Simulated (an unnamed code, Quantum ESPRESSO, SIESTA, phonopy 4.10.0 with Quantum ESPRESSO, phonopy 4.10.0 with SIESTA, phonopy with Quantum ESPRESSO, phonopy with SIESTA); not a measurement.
# SbP (Pm-3m): converging finite-displacement phonons

Aim: how the phonons of SbP (Pm-3m) from displaced cells move with one setting.

Method: DFT LDA, plane waves, GBRV ultrasoft pseudopotentials (first level), in Quantum ESPRESSO 7.5.

This is a report of a sequence of runs, with most program output left out.

The structure was built from a prototype and need not be the compound's stable phase.

## Step 1: Starting point

The structure is cubic, space group Pm-3m (No. 221). Conventional cell: a = 3.302 Å, b = 3.302 Å, c = 3.302 Å, α = 90.00°, β = 90.00°, γ = 90.00°. Nearest to Sb lie 8 P at 2.86 Å. Nearest to P lie 8 Sb at 2.86 Å. Farther neighbours are not listed.

## Step 2: A probe with smearing

A cheap run with smearing and empty bands tells whether the crystal has a gap, which sets the smearing width and the k meshes later on.

This step: DFT LDA, scalar-relativistic, plane waves, PAW; PAW set soft_1 (unnamed code).

input.yaml reads:

```yaml
crystal:
  lattice:
    - [3.30244, 0.0, 0.0]
    - [0.0, 3.30244, 0.0]
    - [0.0, 0.0, 3.30244]
  atoms:
    - { symbol: Sb, position: [0.0, 0.0, 0.0] }
    - { symbol: P, position: [0.5, 0.5, 0.5] }
kpoints:
  mp_grid: { grid: [6, 6, 6] }
hamiltonian:
  xc: lda
  pseudopotentials: { kind: paw, paw: { folder: soft_1 }, xc_functional: pbe }
scf:
  occupations: { method: gaussian, width: 0.1 }
output:
  forces: true
  stress: true
  eigenvalues: true
```

Run with:

```sh
$ dft run input.yaml --threads 4 --pin off --max-ram 9216MiB --backend cpu --events-out ev --progress --plain --runs-dir out
```

The job ended after 0.32 s (4 threads of Arm Neoverse V2, shared host; peak memory 0.3 GiB).

Worked out from the results:

* pressure: 9.001 GPa
* volume per atom: 18.01 Å³
* gap on the k-mesh: 0 eV

No gap opens on this mesh, so smearing is kept; the start stands at 9.0 GPa.

## Step 3: The level's own cell, Quantum ESPRESSO LDA

A level has its own equilibrium cell, which is sought here; levels that aren't relaxed below take the first one's cell. Plane waves with GBRV ultrasoft potentials: the basis doesn't move with the atoms and converges with the cutoff.

This step: DFT LDA, plane waves, GBRV ultrasoft pseudopotentials (Quantum ESPRESSO 7.5).

relax.py reads:

```python
import os
import numpy as np
from ase.io import read, write
from ase.calculators.espresso import Espresso, EspressoProfile
from ase.constraints import FixSymmetry
from ase.optimize import BFGS
from ase.filters import FrechetCellFilter

def calculator(label):
    return Espresso(profile=EspressoProfile(command='mpirun -n 4 pw.x -nk 4', pseudo_dir=os.path.abspath('pseudo')), directory=label,
                    pseudopotentials={'Sb': 'Sb.upf', 'P': 'P.upf'}, kpts=(12, 12, 12),
                    input_data=dict(ecutwfc=54.0, ecutrho=324.0, occupations='smearing', smearing='fd', degauss=0.00735, conv_thr=1e-10,
                                    mixing_beta=0.7, electron_maxstep=200, tprnfor=True, tstress=True))

atoms = read('POSCAR')
atoms.set_constraint(FixSymmetry(atoms, symprec=1e-3))
atoms.calc = calculator('relax')
opt = BFGS(FrechetCellFilter(atoms), trajectory='relax.traj')
if not opt.run(fmax=0.002, steps=80):
    raise RuntimeError('relaxation not converged')
print('cell', atoms.cell.cellpar().round(4), 'volume per atom', round(atoms.get_volume() / len(atoms), 4))
```

POSCAR reads:

```
Sb P 
 1.0000000000000000
     3.3024399999999998    0.0000000000000000    0.0000000000000000
     0.0000000000000000    3.3024399999999998    0.0000000000000000
     0.0000000000000000    0.0000000000000000    3.3024399999999998
 Sb  P  
   1   1
Direct
  0.0000000000000000  0.0000000000000000  0.0000000000000000
  0.5000000000000000  0.5000000000000000  0.5000000000000000
```

Run with:

```sh
$ python relax.py
```

Relaxation path:

| step | energy less that of the first step (eV) | volume (Å³) |
| --- | --- | --- |
| 1 | 0.0000 | 36.02 |
| 2 | -0.0368 | 36.79 |
| 3 | -0.0799 | 38.90 |
| 4 | -0.0802 | 39.10 |
| 5 | -0.0802 | 39.12 |

| conventional cell, symmetrised | before | after | change |
| --- | --- | --- | --- |
| a (Å) | 3.302 | 3.395 | +2.8 % |
| b (Å) | 3.302 | 3.395 | +2.8 % |
| c (Å) | 3.302 | 3.395 | +2.8 % |
| volume (Å³/atom) | 18.01 | 19.56 | +8.6 % |

The relaxed structure:

```cif
data_structure
_symmetry_space_group_name_H-M 'P 1'
_symmetry_Int_Tables_number 1
_cell_length_a 3.3946
_cell_length_b 3.3946
_cell_length_c 3.3946
_cell_angle_alpha 90.000
_cell_angle_beta 90.000
_cell_angle_gamma 90.000
_cell_volume 39.12
loop_
_atom_site_label
_atom_site_type_symbol
_atom_site_fract_x
_atom_site_fract_y
_atom_site_fract_z
_atom_site_occupancy
Sb1 Sb 0.00000 0.00000 0.00000 1
P2 P 0.50000 0.50000 0.50000 1
```

Worked out from the results:

```yaml
volume_per_atom: 19.56 Å³
```

The cutoff is raised for this step, since the stress converges more slowly than the forces and a low one would shrink the cell.

## Step 4: Displaced cells, Quantum ESPRESSO LDA (own cell)

At the zone centre all cells move alike, so single atoms of the unit cell are moved, by 0.02 Å along the few directions that symmetry leaves unlike. A plane-wave run of another program serves as the yardstick of the series.

forces.py reads:

```python
import os
import numpy as np
from ase.io import read, write
from ase.calculators.espresso import Espresso, EspressoProfile
from glob import glob

def calculator(label):
    return Espresso(profile=EspressoProfile(command='mpirun -n 4 pw.x -nk 4', pseudo_dir=os.path.abspath('pseudo')), directory=label,
                    pseudopotentials={'Sb': 'Sb.upf', 'P': 'P.upf'}, kpts=(12, 12, 12),
                    input_data=dict(ecutwfc=40.0, ecutrho=240.0, occupations='smearing', smearing='fd', degauss=0.00735, conv_thr=1e-10,
                                    mixing_beta=0.7, electron_maxstep=200, tprnfor=True, tstress=False))

forces = []
for name in sorted(glob('POSCAR-*')):
    atoms = read(name, format='vasp')
    atoms.calc = calculator(name.replace('POSCAR', 'disp'))
    forces.append(atoms.get_forces())
    print(name, 'energy', round(atoms.get_potential_energy(), 6), 'eV  largest force', round(float(abs(forces[-1]).max()), 5), 'eV/A', flush=True)
np.save('forces.npy', np.array(forces))
```

POSCAR reads:

```
Sb P 
 1.0000000000000000
     3.3946070999999995    0.0000000000000000    0.0000000000000000
     0.0000000000000000    3.3946070999999995    0.0000000000000000
     0.0000000000000000    0.0000000000000000    3.3946070999999995
 Sb  P  
   1   1
Direct
  0.0000000000000000  0.0000000000000000  0.0000000000000000
  0.5000000000000000  0.5000000000000000  0.5000000000000000
```

displace.py reads:

```python
import phonopy
from phonopy.interface.calculator import read_crystal_structure, write_supercells_with_displacements

cell, info = read_crystal_structure('POSCAR', interface_mode='vasp')
ph = phonopy.Phonopy(cell, supercell_matrix=[1, 1, 1], primitive_matrix='P')
ph.generate_displacements(distance=0.02)
write_supercells_with_displacements('vasp', ph.supercell, ph.supercells_with_displacements)
ph.save('phonopy_disp.yaml')
print(len(ph.supercells_with_displacements), 'displaced supercells of', len(ph.supercell), 'atoms')
```

Run with:

```sh
$ python displace.py
$ python forces.py
```

The largest force component is 0.0073 eV/Å. The forces are taken at 40 Ry, well under the cutoff of the relaxation, so they carry a larger basis error.

## Step 5: Force constants by phonopy, Quantum ESPRESSO LDA (own cell)

Forces over shifts give the constants, symmetry fills in the rest, and the drift of the forces is removed so that the acoustic modes vanish at Γ.

phonons.py reads:

```python
import numpy as np
import phonopy

ph = phonopy.load('phonopy_disp.yaml', produce_fc=False, is_nac=False)
f = np.load('forces.npy')
ph.forces = f - f.mean(axis=1, keepdims=True)
ph.produce_force_constants()
ph.symmetrize_force_constants()
ph.run_qpoints([[0, 0, 0]])
print('THz', np.round(ph.qpoints.frequencies[0], 3))
ph.set_irreps([0, 0, 0], degeneracy_tolerance=0.05)
ph.show_irreps()
```

Run with:

```sh
$ python phonons.py
```

Numbers from this step:

- highest optical zone-centre mode (no LO-TO term): -63.59 cm⁻¹
- lowest optical zone-centre mode: -63.59 cm⁻¹

No LO-TO term; unit eigenvectors of the mass-weighted matrix. Modes at Γ, with each element's share of the kinetic energy (negative means imaginary):

| mode | frequency (cm⁻¹) | symmetry | Sb % | P % |
| --- | --- | --- | --- | --- |
| 1 | -63.6 | T1u | 20 | 80 |
| 2 | -63.6 | T1u | 20 | 80 |
| 3 | -63.6 | T1u | 20 | 80 |
| 4 | 0.0 | T1u | 80 | 20 |
| 5 | 0.0 | T1u | 80 | 20 |
| 6 | 0.0 | T1u | 80 | 20 |

Displacements in mode 3 (-63.6 cm⁻¹), the largest set to 1:
```
Sb1  0.00  0.00 -0.25
P2   0.00  0.00  1.00
```

The lowest optical mode at Γ is imaginary, 64i cm⁻¹.

## Step 6: Displaced cells, shift 0.02 Å

A small shift can drown in the noise of the forces and a large one picks up anharmonic terms, so the shift is scanned. Strictly confined atomic orbitals (DZ) keep the basis small; forces then carry an error of the basis and a ripple from the real-space grid.

This step: DFT LDA, numerical atomic orbitals (DZ), PseudoDojo norm-conserving pseudopotentials converted to PSML (SIESTA 5.4.2).

forces.py reads:

```python
import os
import numpy as np
from ase.io import read, write
from ase.units import Rydberg
from ase.calculators.siesta import Siesta
from ase.calculators.siesta.parameters import Species
from glob import glob

def calculator(label):
    return Siesta(label='siesta', directory=label, command='mpirun -n 4 siesta < PREFIX.fdf > PREFIX.out', xc='PW92', basis_set='DZ',
                  energy_shift=0.005 * Rydberg, mesh_cutoff=800 * Rydberg, spin='non-polarized', pseudo_path=os.path.abspath('pseudo'), symlink_pseudos=True,
                  species=[Species(symbol=e, basis_set='DZ', pseudopotential=e + '.psml') for e in ['Sb', 'P']],
                  fdf_arguments={'kgrid.MonkhorstPack': ['12 0 0 0.0', '0 12 0 0.0', '0 0 12 0.0'], 'SCF.DM.Tolerance': 1e-6, 'MaxSCFIterations': 200, 'SCF.MustConverge': True,
                                 'ElectronicTemperature': '0.1 eV', 'SCF.Mixer.Weight': 0.2, 'SCF.Mixer.History': 8, 'Diag.ParallelOverK': True,
                                 'Grid.CellSampling': ['0.5 0.5 0.0', '0.5 0.0 0.5', '0.0 0.5 0.5']})

forces = []
for name in sorted(glob('POSCAR-*')):
    atoms = read(name, format='vasp')
    atoms.calc = calculator(name.replace('POSCAR', 'disp'))
    forces.append(atoms.get_forces())
    print(name, 'energy', round(atoms.get_potential_energy(), 6), 'eV  largest force', round(float(abs(forces[-1]).max()), 5), 'eV/A', flush=True)
np.save('forces.npy', np.array(forces))
```

POSCAR is that of step 4.

displace.py is that of step 4.

Run with:

```sh
$ python displace.py
$ python forces.py
```

The largest force component is 0.057 eV/Å.

## Step 7: Force constants by phonopy, shift 0.02 Å

phonons.py is that of step 5.

Run with:

```sh
$ python phonons.py
```

The highest optical mode goes from 64i cm⁻¹ in the first run to 177 cm⁻¹ in the same cell. The imaginary modes of the first level are gone.

## Step 8: Side by side: Quantum ESPRESSO LDA GBRV ultrasoft 40 (own cell) and SIESTA LDA DZ, shift 0.02 A

Both runs label their modes, so like is set beside like.

Worked out from the results:

| Quantity | Value |
| --- | --- |
| root-mean-square difference | 240.1 cm⁻¹ |
| largest difference | 240.1 cm⁻¹ |

Optical modes, paired by symmetry label. Frequencies side by side, by row:

| q (reciprocal lattice) | mode | Quantum ESPRESSO LDA GBRV ultrasoft 40 (own cell) (cm⁻¹) | SIESTA LDA DZ, shift 0.02 A (cm⁻¹) |
| --- | --- | --- | --- |
| 0 0 0 | 1 | -63.59 | 176.5 |
| 0 0 0 | 2 | -63.59 | 176.5 |
| 0 0 0 | 3 | -63.59 | 176.5 |

The largest difference on the solved modes is 240.1 cm⁻¹, 378 % of the first level's largest frequency in size, on a mode that goes from 64i to 177 cm⁻¹.

## Step 9: Forces on displaced atoms, shift 0.001 Å

forces.py is that of step 6.

POSCAR is that of step 6.

displace.py: that of step 6 with these lines changed.

```diff
@@ -5,3 +5,3 @@
 ph = phonopy.Phonopy(cell, supercell_matrix=[1, 1, 1], primitive_matrix='P')
-ph.generate_displacements(distance=0.02)
+ph.generate_displacements(distance=0.001)
 write_supercells_with_displacements('vasp', ph.supercell, ph.supercells_with_displacements)
```

Run with:

```sh
$ python displace.py
$ python forces.py
```

The largest force component is 0.0029 eV/Å; forces this small want a tight SCF.

## Step 10: Force constants by phonopy, shift 0.001 Å

phonons.py is that of step 7.

Run with:

```sh
$ python phonons.py
```

The highest optical mode goes from 64i cm⁻¹ in the first run to 177 cm⁻¹ in the same cell. The imaginary modes of the first level are gone.

## Step 11: The two compared: Quantum ESPRESSO LDA GBRV ultrasoft 40 (own cell) and SIESTA LDA DZ, shift 0.001 A

Numbers from this step:

* root-mean-square difference: 240.2 cm⁻¹
* largest difference: 240.2 cm⁻¹

Optical modes, paired by symmetry label. Frequencies side by side, by row:

| q (reciprocal lattice) | mode | Quantum ESPRESSO LDA GBRV ultrasoft 40 (own cell) (cm⁻¹) | SIESTA LDA DZ, shift 0.001 A (cm⁻¹) |
| --- | --- | --- | --- |
| 0 0 0 | 1 | -63.59 | 176.6 |
| 0 0 0 | 2 | -63.59 | 176.6 |
| 0 0 0 | 3 | -63.59 | 176.6 |

The largest difference on the solved modes is 240.2 cm⁻¹, 378 % of the first level's largest frequency in size, on a mode that goes from 64i to 177 cm⁻¹.

## Step 12: Forces on displaced atoms, shift 0.005 Å

forces.py is that of step 9.

POSCAR is that of step 9.

displace.py: that of step 9 with these lines changed.

```diff
@@ -5,3 +5,3 @@
 ph = phonopy.Phonopy(cell, supercell_matrix=[1, 1, 1], primitive_matrix='P')
-ph.generate_displacements(distance=0.001)
+ph.generate_displacements(distance=0.005)
 write_supercells_with_displacements('vasp', ph.supercell, ph.supercells_with_displacements)
```

Run with:

```sh
$ python displace.py
$ python forces.py
```

The largest force component is 0.014 eV/Å.

## Step 13: From forces to phonons, shift 0.005 Å

phonons.py is that of step 10.

Run with:

```sh
$ python phonons.py
```

The highest optical mode goes from 64i cm⁻¹ in the first run to 177 cm⁻¹ in the same cell. The imaginary modes of the first level are gone.

## Step 14: The two compared: Quantum ESPRESSO LDA GBRV ultrasoft 40 (own cell) and SIESTA LDA DZ, shift 0.005 A

Worked out from the results:

```yaml
root_mean_square_difference: 240.4 cm⁻¹
largest_difference: 240.4 cm⁻¹
```

Optical modes, paired by symmetry label. Frequencies side by side, by row:

| q (reciprocal lattice) | mode | Quantum ESPRESSO LDA GBRV ultrasoft 40 (own cell) (cm⁻¹) | SIESTA LDA DZ, shift 0.005 A (cm⁻¹) |
| --- | --- | --- | --- |
| 0 0 0 | 1 | -63.59 | 176.8 |
| 0 0 0 | 2 | -63.59 | 176.8 |
| 0 0 0 | 3 | -63.59 | 176.8 |

The largest difference on the solved modes is 240.4 cm⁻¹, 378 % of the first level's largest frequency in size, on a mode that goes from 64i to 177 cm⁻¹.

## Step 15: Forces on displaced atoms, shift 0.05 Å

forces.py is that of step 12.

POSCAR is that of step 12.

displace.py: that of step 12 with these lines changed.

```diff
@@ -5,3 +5,3 @@
 ph = phonopy.Phonopy(cell, supercell_matrix=[1, 1, 1], primitive_matrix='P')
-ph.generate_displacements(distance=0.005)
+ph.generate_displacements(distance=0.05)
 write_supercells_with_displacements('vasp', ph.supercell, ph.supercells_with_displacements)
```

Run with:

```sh
$ python displace.py
$ python forces.py
```

The largest force component is 0.14 eV/Å.

## Step 16: From forces to phonons, shift 0.05 Å

phonons.py is that of step 13.

Run with:

```sh
$ python phonons.py
```

The highest optical mode goes from 64i cm⁻¹ in the first run to 177 cm⁻¹ in the same cell. The imaginary modes of the first level are gone.

## Step 17: Side by side: Quantum ESPRESSO LDA GBRV ultrasoft 40 (own cell) and SIESTA LDA DZ, shift 0.05 A

Numbers from this step:

| Property | Result |
| --- | --- |
| root-mean-square difference | 240.8 cm⁻¹ |
| largest difference | 240.8 cm⁻¹ |

Optical modes, paired by symmetry label. Frequencies side by side, by row:

| q (reciprocal lattice) | mode | Quantum ESPRESSO LDA GBRV ultrasoft 40 (own cell) (cm⁻¹) | SIESTA LDA DZ, shift 0.05 A (cm⁻¹) |
| --- | --- | --- | --- |
| 0 0 0 | 1 | -63.59 | 177.2 |
| 0 0 0 | 2 | -63.59 | 177.2 |
| 0 0 0 | 3 | -63.59 | 177.2 |

The largest difference on the solved modes is 240.8 cm⁻¹, 379 % of the first level's largest frequency in size, on a mode that goes from 64i to 177 cm⁻¹.

## Step 18: Displaced cells, shift 0.1 Å

forces.py is that of step 15.

POSCAR is that of step 15.

displace.py: that of step 15 with these lines changed.

```diff
@@ -5,3 +5,3 @@
 ph = phonopy.Phonopy(cell, supercell_matrix=[1, 1, 1], primitive_matrix='P')
-ph.generate_displacements(distance=0.05)
+ph.generate_displacements(distance=0.1)
 write_supercells_with_displacements('vasp', ph.supercell, ph.supercells_with_displacements)
```

Run with:

```sh
$ python displace.py
$ python forces.py
```

The largest force component is 0.29 eV/Å.

## Step 19: Force constants by phonopy, shift 0.1 Å

phonons.py is that of step 16.

Run with:

```sh
$ python phonons.py
```

The highest optical mode goes from 64i cm⁻¹ in the first run to 178 cm⁻¹ in the same cell. The imaginary modes of the first level are gone.

## Step 20: The two compared: Quantum ESPRESSO LDA GBRV ultrasoft 40 (own cell) and SIESTA LDA DZ, shift 0.1 A

Numbers from this step:

- root-mean-square difference: 241.8 cm⁻¹
- largest difference: 241.8 cm⁻¹

Optical modes, paired by symmetry label. Frequencies side by side, by row:

| q (reciprocal lattice) | mode | Quantum ESPRESSO LDA GBRV ultrasoft 40 (own cell) (cm⁻¹) | SIESTA LDA DZ, shift 0.1 A (cm⁻¹) |
| --- | --- | --- | --- |
| 0 0 0 | 1 | -63.59 | 178.2 |
| 0 0 0 | 2 | -63.59 | 178.2 |
| 0 0 0 | 3 | -63.59 | 178.2 |

The largest difference on the solved modes is 241.8 cm⁻¹, 380 % of the first level's largest frequency in size, on a mode that goes from 64i to 178 cm⁻¹.

(Part 1 of 2 ends here.)

[Host names and launcher messages were left out of these logs when they were recorded.]

[Logs are printed without paths, hosts, clocks, repeated set-up lines and the standing remarks that a program may print on its own settings, such as how far it seeks lower states.]

[Hosts, paths, dates, database ids (printed as entryN), source tags and the programs' standing remarks are cut or masked in the printed files.]
